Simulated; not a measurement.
Computed results, one entry a study.

```json
{"subject": "Quasiparticle gap of GaSe (GaSe-type monolayer)", "lattice_ang": [[3.8168, 0.0, 0.0], [-1.9084, 3.3055, 0.0], [0.0, 0.0, 32.8]], "atoms": [["Ga", 0.3333, 0.6667, 0.5376], ["Ga", 0.3333, 0.6667, 0.4624], ["Se", 0.6667, 0.3333, 0.5733], ["Se", 0.6667, 0.3333, 0.4267]], "method": "G0W0 on HSE06, plane waves, PAW (and 1 further level or step)", "program": "unnamed code", "settings_of_one_run": "cutoff 420 eV, 6×6×1 k-mesh, default PAW, empty bands 503, screening cutoff 66 eV, screening contour deformation, QP bands (v2, c2), PAW set soft 2", "cost": "2 runs, 2.1 min in all on 1 × NVIDIA H100 80GB HBM3 (shared by 6 runs) with 3 threads of AMD EPYC 7R13 (Zen 3), shared host (the runs of this entry)", "notes": "In doubt: masses and optical values from hybrid runs of this build are listed as unsure (in some of the runs), which bears on the screening that GW takes from such a start. Values taken over the cell’s volume include its vacuum. The structure was relaxed with PBE. Limits: coarse mesh for a sheet; no spin-orbit coupling. The differences hold parts that these runs do not separate: finite bands, cutoffs and mesh, points of the zone that were not corrected, the start of G0W0, spin-orbit coupling missing from it, static nuclei, no electron-hole attraction, a cell that is not a measured one, and what each experiment reads as the gap. How much each gives is not known from the steps shown.", "results": {"hse06_gap_over_mesh_and_listed_points": "2.678 eV, from k = (0.067, 0.067, 0.000) to k = Γ", "g0w0_hse06_gap_over_all_7_irreducible_mesh_points": "3.761 eV, from k = (0.000, 0.167, 0.000) to k = Γ", "gw_settings": "6×6×1 mesh, 503 empty bands, screening to 66 eV", "known_limits": "finite bands, screening cutoff and k mesh; no spin-orbit coupling in G0W0; d shells not analysed"}}
```

[Paths, hosts, dates, memory and timing lines, banners, echoed tables and standing remarks are left out of the program output.]

[Logs are printed without paths, hosts, clocks, repeated set-up lines and the standing remarks that a program may print on its own settings, such as how far it seeks lower states.]

[Runs of the session that timed out or met a known fault of the program may be left out.]

[Cells called generated may have been cut or substituted from an entry of the Crystallography Open Database or the Materials Project.]

[Hosts, paths, dates, database ids (printed as entryN), source tags and the programs' standing remarks are cut or masked in the printed files.]
